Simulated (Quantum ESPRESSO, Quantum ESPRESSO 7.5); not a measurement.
# 1T-TiTe2, layer by layer

Wanted: polarisability and band edges of 1T-TiTe2, layer by layer.

Calculated with Quantum ESPRESSO 7.5; plane-wave DFT, PBE, GBRV ultrasoft pseudopotentials (geometry by pw.x at PBE-D3(BJ), GBRV ultrasoft).

### 1. Starting point

The cell holds 3 atoms: 2 Te and 1 Ti. Cell: a = 3.750 Å, b = 3.750 Å, c = 20.676 Å, α = 90.0°, β = 90.0°, γ = 120.0°. It derives from TiTe2. Vacuum lies along c.

Structure file:

```cif
data_structure
_symmetry_space_group_name_H-M 'P 1'
_symmetry_Int_Tables_number 1
_cell_length_a 3.7500
_cell_length_b 3.7500
_cell_length_c 20.6759
_cell_angle_alpha 90.000
_cell_angle_beta 90.000
_cell_angle_gamma 120.000
_cell_volume 251.80
loop_
_atom_site_label
_atom_site_type_symbol
_atom_site_fract_x
_atom_site_fract_y
_atom_site_fract_z
_atom_site_occupancy
Te1 Te 0.66667 0.33333 0.41111 1
Ti2 Ti 0.00000 0.00000 0.50000 1
Te3 Te 0.33333 0.66667 0.58889 1
```

### 2. Variable-cell relaxation, 1 layer

Cell and atoms are relaxed with a D3(BJ) correction; only the in-plane cell moves (cell_dofree = 2Dxy), and the cutoff is raised for the stress.

n1.relax.in

```
&control
  prefix = 'n1.relax'
  outdir = './out'
  pseudo_dir = './pseudo'
  nstep = 50
  forc_conv_thr = 0.0004
  calculation = 'vc-relax'
  etot_conv_thr = 1e-06
/
&system
  ibrav = 0
  nat = 3
  ntyp = 2
  ecutwfc = 50
  ecutrho = 250
  vdw_corr = 'grimme-d3'
  dftd3_version = 4
  occupations = 'smearing'
  smearing = 'fd'
  degauss = 0.004
/
&electrons
  conv_thr = 1e-09
  mixing_beta = 0.4
  electron_maxstep = 120
  mixing_mode = 'plain'
/
&ions
/
&cell
  cell_dofree = '2Dxy'
  press_conv_thr = 0.3
/
ATOMIC_SPECIES
  Te  127.6000  te_pbe_v1.uspp.F.UPF
  Ti  47.8670  ti_pbe_v1.4.uspp.F.UPF
CELL_PARAMETERS angstrom
  3.75000000000000 0.00000000000000 0.00000000000000
  -1.87500000000000 3.24759526419164 0.00000000000000
  0.00000000000000 0.00000000000000 20.67592165313680
ATOMIC_POSITIONS crystal
  Te  0.666666666667 0.333333333333 0.411106220201
  Ti  0.000000000000 0.000000000000 0.500000000000
  Te  0.333333333333 0.666666666667 0.588893779799
K_POINTS automatic
  12 12 1 0 0 0
```

Command:

```sh
OMP_NUM_THREADS=1 mpirun -n 4 pw.x -nk 4 -in n1.relax.in > n1.relax.out
```

The program printed:

```text
Program PWSCF v.7.5 starts
[citation notice left out]

     Parallel version (MPI & OpenMP), running on       4 processor cores
     Number of MPI processes:                 4
     Threads/MPI process:                     1

     MPI processes distributed on     1 nodes
[...]
Current dimensions of program PWSCF are:
     Max number of different atomic species (ntypx) = 10
     Max number of k-points (npk) =  40000
     Max angular momentum in pseudopotentials (lmaxx) =  4
     Message from routine setup:
     using ibrav=0 with symmetry is DISCOURAGED, use correct ibrav instead

     K-points division:     npool     =       4
     Subspace diagonalization in iterative solution of the eigenvalue problem:
     a serial algorithm will be used

     G-vector sticks info
     --------------------
     sticks:   dense  smooth     PW     G-vecs:    dense   smooth      PW
     Sum         859     685    199               113327    80995   12869

     Using Slab Decomposition

     bravais-lattice index     =            0
     lattice parameter (alat)  =       7.0865  a.u.
     unit-cell volume          =    1699.2397 (a.u.)^3
     number of atoms/cell      =            3
     number of atomic types    =            2
     number of electrons       =        24.00
     number of Kohn-Sham states=           16
     kinetic-energy cutoff     =      50.0000  Ry
     charge density cutoff     =     250.0000  Ry
     scf convergence threshold =      1.0E-09
     mixing beta               =       0.4000
     number of iterations used =            8  plain     mixing
     energy convergence thresh.=      1.0E-06
     force convergence thresh. =      4.0E-04
     press convergence thresh. =      3.0E-01
     Exchange-correlation=  SLA  PW   PBX  PBC
                           (   1   4   3   4   0   0   0)
     nstep                     =           50

     celldm(1)=   7.086473  celldm(2)=   0.000000  celldm(3)=   0.000000
     celldm(4)=   0.000000  celldm(5)=   0.000000  celldm(6)=   0.000000

     crystal axes: (cart. coord. in units of alat)
               a(1) = (   1.000000   0.000000   0.000000 )
               a(2) = (  -0.500000   0.866025   0.000000 )
               a(3) = (   0.000000   0.000000   5.513579 )

     reciprocal axes: (cart. coord. in units 2 pi/alat)
               b(1) = (  1.000000  0.577350 -0.000000 )
               b(2) = (  0.000000  1.154701  0.000000 )
               b(3) = (  0.000000 -0.000000  0.181370 )

     PseudoPot. # 1 for Te read from file:
     ./pseudo/te_pbe_v1.uspp.F.UPF
     Pseudo is Ultrasoft + core correction, Zval =  6.0
     Generated by new atomic code, or converted to UPF format
     Using radial grid of  891 points,  5 beta functions with:
                l(1) =   0
                l(2) =   0
                l(3) =   1
                l(4) =   1
                l(5) =   2
     Q(r) pseudized with  6 coefficients,  rinner =    1.800   1.800   1.800
                                                       1.800   1.800

     PseudoPot. # 2 for Ti read from file:
     ./pseudo/ti_pbe_v1.4.uspp.F.UPF
     Pseudo is Ultrasoft + core correction, Zval = 12.0
     Generated by new atomic code, or converted to UPF format
     Using radial grid of  851 points,  6 beta functions with:
                l(1) =   0
                l(2) =   0
                l(3) =   1
                l(4) =   1
                l(5) =   2
                l(6) =   2
     Q(r) pseudized with  6 coefficients,  rinner =    1.000   1.000   1.000
                                                       1.000   1.000

     atomic species   valence    mass     pseudopotential
     Te                6.00   127.60000     Te( 1.00)
     Ti               12.00    47.86700     Ti( 1.00)

     12 Sym. Ops., with inversion, found

   Cartesian axes

     site n.     atom                  positions (alat units)
         1        Te     tau(   1) = (   0.5000000   0.2886751   2.2666667  )
         2        Ti     tau(   2) = (   0.0000000   0.0000000   2.7567896  )
         3        Te     tau(   3) = (  -0.0000000   0.5773503   3.2469124  )

     --------------------------------------------
     DFT-D3 Dispersion Correction (3-body terms):
     --------------------------------------------
       Reference C6 values for interpolation:

         atom   Coordination number   C6
         Ti         0.000          2723.84
         Ti         1.830           604.00
         Ti         3.868           643.18
         Te         0.000           851.07
         Te         0.981           850.20
         Te         1.964           837.16

       Values used:

         atom   Coordination number  R0_AB[au]  C6      C8
         Te         3.573            3.676    837.16  84978.06
         Ti         6.205            3.557    643.18  76289.64
         Te         3.573            3.676    837.16  84978.06

         Molecular C6 ( Ry / a.u.^6 ) =      6908.82

     number of k points=    19  Fermi-Dirac smearing, width (Ry)=  0.0040
                       cart. coord. in units 2pi/alat
        k(    1) = (   0.0000000   0.0000000   0.0000000), wk =   0.0138889
        k(    2) = (   0.0000000   0.0962250   0.0000000), wk =   0.0833333
        k(    3) = (   0.0000000   0.1924501   0.0000000), wk =   0.0833333
        k(    4) = (   0.0000000   0.2886751   0.0000000), wk =   0.0833333
        k(    5) = (   0.0000000   0.3849002   0.0000000), wk =   0.0833333
        k(    6) = (   0.0000000   0.4811252   0.0000000), wk =   0.0833333
        k(    7) = (   0.0000000  -0.5773503   0.0000000), wk =   0.0416667
        k(    8) = (   0.0833333   0.1443376   0.0000000), wk =   0.0833333
        k(    9) = (   0.0833333   0.2405626   0.0000000), wk =   0.1666667
        k(   10) = (   0.0833333   0.3367877   0.0000000), wk =   0.1666667
[...]
k(   19) = (   0.3333333   0.5773503   0.0000000), wk =   0.0277778

     Dense  grid:   113327 G-vectors     FFT dimensions: (  36,  36, 200)

     Smooth grid:    80995 G-vectors     FFT dimensions: (  32,  32, 180)

     Estimated max dynamical RAM per process >     182.42 MB

     Estimated total dynamical RAM >     646.69 MB

     Initial potential from superposition of free atoms

     starting charge      22.9995, renormalised to      24.0000

     negative rho (up, down):  2.196E-03 0.000E+00
     Starting wfcs are   18 randomized atomic wfcs

     total cpu time spent up to now is        1.5 secs

     per-process dynamical memory:    88.6 Mb

     Self-consistent Calculation

     iteration #  1     ecut=    50.00 Ry     beta= 0.40
[...]
negative rho (up, down):  1.917E-03 0.000E+00

     total cpu time spent up to now is       46.9 secs

     total energy              =    -172.47568373 Ry
     estimated scf accuracy    <       0.00047374 Ry

[...]
iteration # 10     ecut=    50.00 Ry     beta= 0.40
[...]
negative rho (up, down):  1.922E-03 0.000E+00

[...]
End of self-consistent calculation

[...]
the Fermi energy is    -0.6803 ev

!    total energy              =    -172.47590750 Ry
     estimated scf accuracy    <          4.0E-11 Ry
     smearing contrib. (-TS)   =      -0.00098288 Ry
     internal energy E=F+TS    =    -172.47492462 Ry

     The total energy is F=E-TS. E is the sum of the following terms:
     one-electron contribution =    -701.69593293 Ry
     hartree contribution      =     351.11028685 Ry
     xc contribution           =     -46.88848511 Ry
     ewald contribution        =     225.07480010 Ry
     DFT-D3 Dispersion         =      -0.07559352 Ry

     convergence has been achieved in  10 iterations

     negative rho (up, down):  1.922E-03 0.000E+00

     Forces acting on atoms (cartesian axes, Ry/au):

     atom    1 type  1   force =    -0.00000000   -0.00000000    0.02009182
     atom    2 type  2   force =     0.00000000    0.00000000    0.00000000
     atom    3 type  1   force =     0.00000000    0.00000000   -0.02009182

     Total force =     0.028414     Total SCF correction =     0.000015

     Computing stress (Cartesian axis) and pressure

     negative rho (up, down):  1.922E-03 0.000E+00
          total   stress  (Ry/bohr**3)                   (kbar)     P=       -9.91
  -0.00006022  -0.00000000   0.00000000           -8.86       -0.00        0.00
  -0.00000000  -0.00006022   0.00000000           -0.00       -8.86        0.00
  -0.00000000  -0.00000000  -0.00008164           -0.00       -0.00      -12.01

     Energy error            =      2.3E-03 Ry
     Gradient error          =      2.0E-02 Ry/Bohr
     Cell gradient error     =      8.9E+00 kbar

     number of scf cycles    =   3
     number of bfgs steps    =   2

     enthalpy           old  =    -172.4735985846 Ry
     enthalpy           new  =    -172.4759074984 Ry

     CASE: enthalpy          _new < enthalpy          _old

     new trust radius        =       0.0544751768 bohr
     new conv_thr            =       0.0000000005 Ry

     new unit-cell volume =   1669.36673 a.u.^3 (   247.37463 Ang^3 )
     density =      2.03438 g/cm^3

CELL_PARAMETERS (angstrom)
   3.716890973  -0.000000000   0.000000000
  -1.858445487   3.218922006   0.000000000
   0.000000000   0.000000000  20.675921653

ATOMIC_POSITIONS (crystal)
Te               0.6666666667        0.3333333333        0.4142749282
Ti               0.0000000000        0.0000000000        0.5000000000
Te               0.3333333333        0.6666666667        0.5857250718

[...]
NEW-OLD atomic charge density approx. for the potential
     New effective cutoffs (rho, wfc):  254.13   50.88

     negative rho (up, down):  1.884E-03 0.000E+00

     total cpu time spent up to now is       62.4 secs

     per-process dynamical memory:    94.5 Mb

[...]
!    total energy              =    -172.47812624 Ry
[...]
Total force =     0.012573     Total SCF correction =     0.000050
[...]
number of bfgs steps    =   3
[...]
new trust radius        =       0.0473473551 bohr
[...]
!    total energy              =    -172.47871949 Ry
[...]
Total force =     0.002468     Total SCF correction =     0.000015
[...]
number of bfgs steps    =   4
[...]
new trust radius        =       0.0040296789 bohr
[...]
!    total energy              =    -172.47872941 Ry
[...]
Total force =     0.001379     Total SCF correction =     0.000007
[...]
number of bfgs steps    =   5
[...]
new trust radius        =       0.0044326468 bohr
[...]
!    total energy              =    -172.47874288 Ry
[...]
Total force =     0.000460     Total SCF correction =     0.000006
[...]
number of bfgs steps    =   6
[...]
new trust radius        =       0.0066489701 bohr
[...]
!    total energy              =    -172.47876449 Ry
[...]
Total force =     0.000451     Total SCF correction =     0.000001
[...]
number of bfgs steps    =   7
[...]
new trust radius        =       0.0099734552 bohr
[...]
!    total energy              =    -172.47878672 Ry
[...]
Total force =     0.000965     Total SCF correction =     0.000003
[...]
number of bfgs steps    =   8
[...]
new trust radius        =       0.0149601828 bohr
[...]
!    total energy              =    -172.47880452 Ry
[...]
Total force =     0.000926     Total SCF correction =     0.000010
[...]
number of bfgs steps    =   9
[...]
new trust radius        =       0.0041364209 bohr
[...]
Self-consistent Calculation

     iteration #  1     ecut=    50.00 Ry     beta= 0.40
     Davidson diagonalization with overlap
     ethr =  1.00E-06,  avg # of iterations =  2.0

     Threshold (ethr) on eigenvalues was too large:
     Diagonalizing with lowered threshold

     Davidson diagonalization with overlap
     ethr =  9.20E-09,  avg # of iterations =  2.1

     negative rho (up, down):  1.766E-03 0.000E+00

     total cpu time spent up to now is      181.7 secs

     total energy              =    -172.47880617 Ry
     estimated scf accuracy    <       0.00000217 Ry

[...]
iteration #  7     ecut=    50.00 Ry     beta= 0.40
[...]
negative rho (up, down):  1.765E-03 0.000E+00

[...]
End of self-consistent calculation

          k = 0.0000 0.0000 0.0000 ( 10017 PWs)   bands (ev):

   -57.9741 -34.2220 -34.2220 -34.1996 -12.7611 -11.9570  -4.9722  -2.1939
    -1.9286  -1.9286  -0.1168  -0.0710  -0.0710   0.7694   0.7694   2.9403

          k = 0.0000 0.0979 0.0000 ( 10041 PWs)   bands (ev):

   -57.9739 -34.2256 -34.2228 -34.1988 -12.6790 -11.9003  -4.8794  -2.5242
    -1.9186  -1.7238  -0.5483  -0.2896  -0.1208   0.7071   0.9050   2.4572

          k = 0.0000 0.1958 0.0000 ( 10094 PWs)   bands (ev):

   -57.9731 -34.2354 -34.2251 -34.1967 -12.4403 -11.7375  -4.6112  -3.0443
    -1.9114  -1.7770  -1.5246  -0.6582  -0.2086   0.7237   1.0298   1.8212

          k = 0.0000 0.2937 0.0000 ( 10140 PWs)   bands (ev):

   -57.9721 -34.2488 -34.2282 -34.1938 -12.0714 -11.4943  -4.2156  -3.6527
    -2.9767  -1.9651  -1.7227  -0.9322  -0.4112   0.7950   0.9834   1.7248

          k = 0.0000 0.3916 0.0000 ( 10148 PWs)   bands (ev):

   -57.9711 -34.2621 -34.2314 -34.1908 -11.6291 -11.2222  -4.4633  -4.0828
    -3.5522  -2.0969  -2.0387  -1.0547  -0.6029   0.8697   0.9244   2.0572

          k = 0.0000 0.4895 0.0000 ( 10142 PWs)   bands (ev):

   -57.9703 -34.2718 -34.2337 -34.1887 -11.2212 -11.0090  -5.2344  -4.5557
    -3.1554  -2.3107  -2.2258  -1.0930  -0.7111   0.7951   1.0547   2.4021

[...]
the Fermi energy is    -0.5693 ev

!    total energy              =    -172.47880725 Ry
     estimated scf accuracy    <          1.4E-12 Ry
     smearing contrib. (-TS)   =      -0.00091088 Ry
     internal energy E=F+TS    =    -172.47789637 Ry

     The total energy is F=E-TS. E is the sum of the following terms:
     one-electron contribution =
```

Wall time 4.1 min (4 MPI ranks of Arm Neoverse V1, shared host); peak memory 0.81 GiB.

Relaxation path:

| step | energy less that of the first step (eV) | largest force (eV/Å) | volume (Å³) |
| --- | --- | --- | --- |
| 1 | 0.0000 | 0.8489 | 251.80 |
| 2 | -0.0357 | 0.6953 | 250.66 |
| 3 | -0.0671 | 0.5166 | 249.38 |
| 4 | -0.0973 | 0.2286 | 247.37 |
| 5 | -0.1054 | 0.0449 | 245.50 |
| 6 | -0.1055 | 0.0251 | 245.52 |
| 7 | -0.1057 | 0.0084 | 245.38 |
| 8 | -0.1060 | 0.0082 | 244.98 |
| 9 | -0.1063 | 0.0176 | 244.38 |
| 10 | -0.1066 | 0.0168 | 243.48 |
| 11 | -0.1066 | 0.0075 | 243.23 |
| 12 | -0.1066 | 0.0011 | 243.21 |
| 13 | -0.1066 | 0.0010 | 243.21 |

| cell as run | before | after | change |
| --- | --- | --- | --- |
| a (Å) | 3.750 | 3.685 | -1.7 % |
| b (Å) | 3.750 | 3.685 | -1.7 % |

The atoms that moved most (Å, along periodic axes as changes of fractional coordinates times the final cell, across vacuum about the mean position):

| atom | dx | dy | dz | length |
| --- | --- | --- | --- | --- |
| Te1 | 0.000 | 0.000 | 0.078 | 0.078 |
| Te3 | 0.000 | 0.000 | -0.078 | 0.078 |

The relaxed structure:

```xyz
3
Lattice="3.6854 0.0000 0.0000 -1.8427 3.1917 0.0000 0.0000 0.0000 20.6759" Properties=species:S:1:pos:R:3
Te    1.8427    1.0639    8.5778
Ti    0.0000    0.0000   10.3380
Te    0.0000    2.1278   12.0981
```

 The last row is no step: it is a fresh SCF in the final cell with a new plane-wave basis, +0 meV from the row before.

This step gave:

- free energy: -2346.6937 eV
- energy at zero smearing: -2346.6875 eV
- Fermi energy: -0.5693 eV

(Part 1 of 7 ends here.)

[Logs are printed without paths, hosts, clocks, repeated set-up lines and the standing remarks that a program may print on its own settings, such as how far it seeks lower states.]

[Hosts, paths, dates, database ids (printed as entryN), source tags and the programs' standing remarks are cut or masked in the printed files.]

[Maps of the electrostatic potential energy from the unnamed code leave out the sawtooth potential of an applied field or a dipole correction, so their vacuum need not be flat; planar profiles and work functions include it.]
